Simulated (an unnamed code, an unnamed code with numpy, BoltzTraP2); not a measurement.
## TlZnCl3 (invented, perovskite type): |S| of electrons against n = N_ionised, fitted and tested on a withheld row

System: TlZnCl3 (invented, perovskite type), 1 Tl, 1 Zn and 3 Cl in the cell, space group Pm-3m. Cell as run: a = 4.774, b = 4.774, c = 4.774 Å, angles 90.0, 90.0, 90.0°, 5 atoms. From the study “TlZnCl3 (invented, perovskite type): polar coupling, polarons and model mobilities”.

Method: DFT LDA, scalar-relativistic, plane waves, PAW (unnamed code). Settings shared by all rows: cutoff 420 eV. The relaxation-time mobilities include in-scattering, computed again from the inputs after a first pass without it. The continuum model cannot tell whether a carrier traps itself on a few atoms, as holes do in many halides and oxides. Two models stand side by side: the polaron model dresses the carrier and counts polar modes alone, while the relaxation-time model keeps the bare mass and adds acoustic and impurity scattering, so their mobilities need not agree. Hellwarth's formula also reads low where kT is well under the phonon energy, by about 3kT/2ħω. These are closed-form models on parabolic, isotropic bands, good for trends.

Parabolic valleys; elastic rates added, polar scattering with in-scattering (Rode's ladder).

The table, with one value held back:

```tsv
n = N_ionised (cm⁻³)	|S| of electrons (μV/K)
1.000e15	885
1.000e16	687
1.000e17	?
1.000e18	298
1.000e19	132
1.000e20	33
```

Fit the rows given and predict the |S| of electrons at n = N_ionised = 1.000e17 cm⁻³.

**Law.** For a non-degenerate semiconductor the Seebeck coefficient moves by (k/e) ln 10 = 198 μV/K for each decade of carriers, a straight line in log10 n. Only rows with |S| over 200 μV/K (a picked bound, near the onset of degeneracy) and past any maximum of |S| are used. In symbols, S = c0 + c1 log10 n, with |S| of electrons in μV/K.

**Fit.** Least squares on 3 rows: the means are 16.3333 for log10 n and 623.333 for the value; the sums about the means are Sxx = 4.66667 and Sxy = -912.333. So c1 = Sxy/Sxx = -195.5 and c0 = 623.333 − c1 × 16.3333 = 3816.5.

```tsv
n = N_ionised (cm⁻³)	log10 n	computed	fit	computed − fit
1.000e15	15	885	884.0	1.0
1.000e16	16	687	688.5	-1.5
1.000e18	18	298	297.5	0.5
```

The slope is -196 μV/K a decade, 99 % of the non-degenerate 198.

**Prediction.** At n = N_ionised = 1.000e17 cm⁻³, log10 n = 17, so the law predicts 493.0 μV/K. The computed value is 489 μV/K, 4.0 below the prediction (0.8 % of it). The row lies between fitted rows, so this is an interpolation.

Measured cost of this study's runs, whether or not they are used above (LDA, TlZnCl3, 5 atoms), all on 4 threads of AMD EPYC 9R45 (Zen 5), shared host:

| program | run | k-mesh | cutoff | dense mesh | runs | wall time |
| --- | --- | --- | --- | --- | --- | --- |
| unnamed code | SCF | 4×4×4 | 420 eV | – | 1 | 0.42 s |
| unnamed code | cell relaxation | 6×6×6 | 420 eV | – | 3 | 0.91 to 3.1 s each |
| unnamed code | SCF | 6×6×6 | 420 eV | – | 2 | 0.34 to 0.65 s each |
| unnamed code | SCF, dense-mesh levels and bands, from a saved state | 6×6×6 | 420 eV | 10×10×10 | 1 | 1.3 s |
| unnamed code | SCF and states at listed k-points, from a saved state | 6×6×6 | 420 eV | – | 1 | 1.9 s |
| BoltzTraP2 | BoltzTraP2 interpolation and integration | – | – | 10×10×10 | 1 | 2.4 s |
| unnamed code | SCF and states at listed k-points | 6×6×6 | 420 eV | – | 6 | 0.53 to 0.87 s each |
| unnamed code | DFPT phonons | 6×6×6 | 420 eV | – | 1 | 15 s |

[Launcher and loader lines and one remark on files are left out of these logs.]

[Logs are printed without paths, hosts, clocks, repeated set-up lines and the standing remarks that a program may print on its own settings, such as how far it seeks lower states.]

[Hosts, paths, dates, database ids (printed as entryN), source tags and the programs' standing remarks are cut or masked in the printed files.]
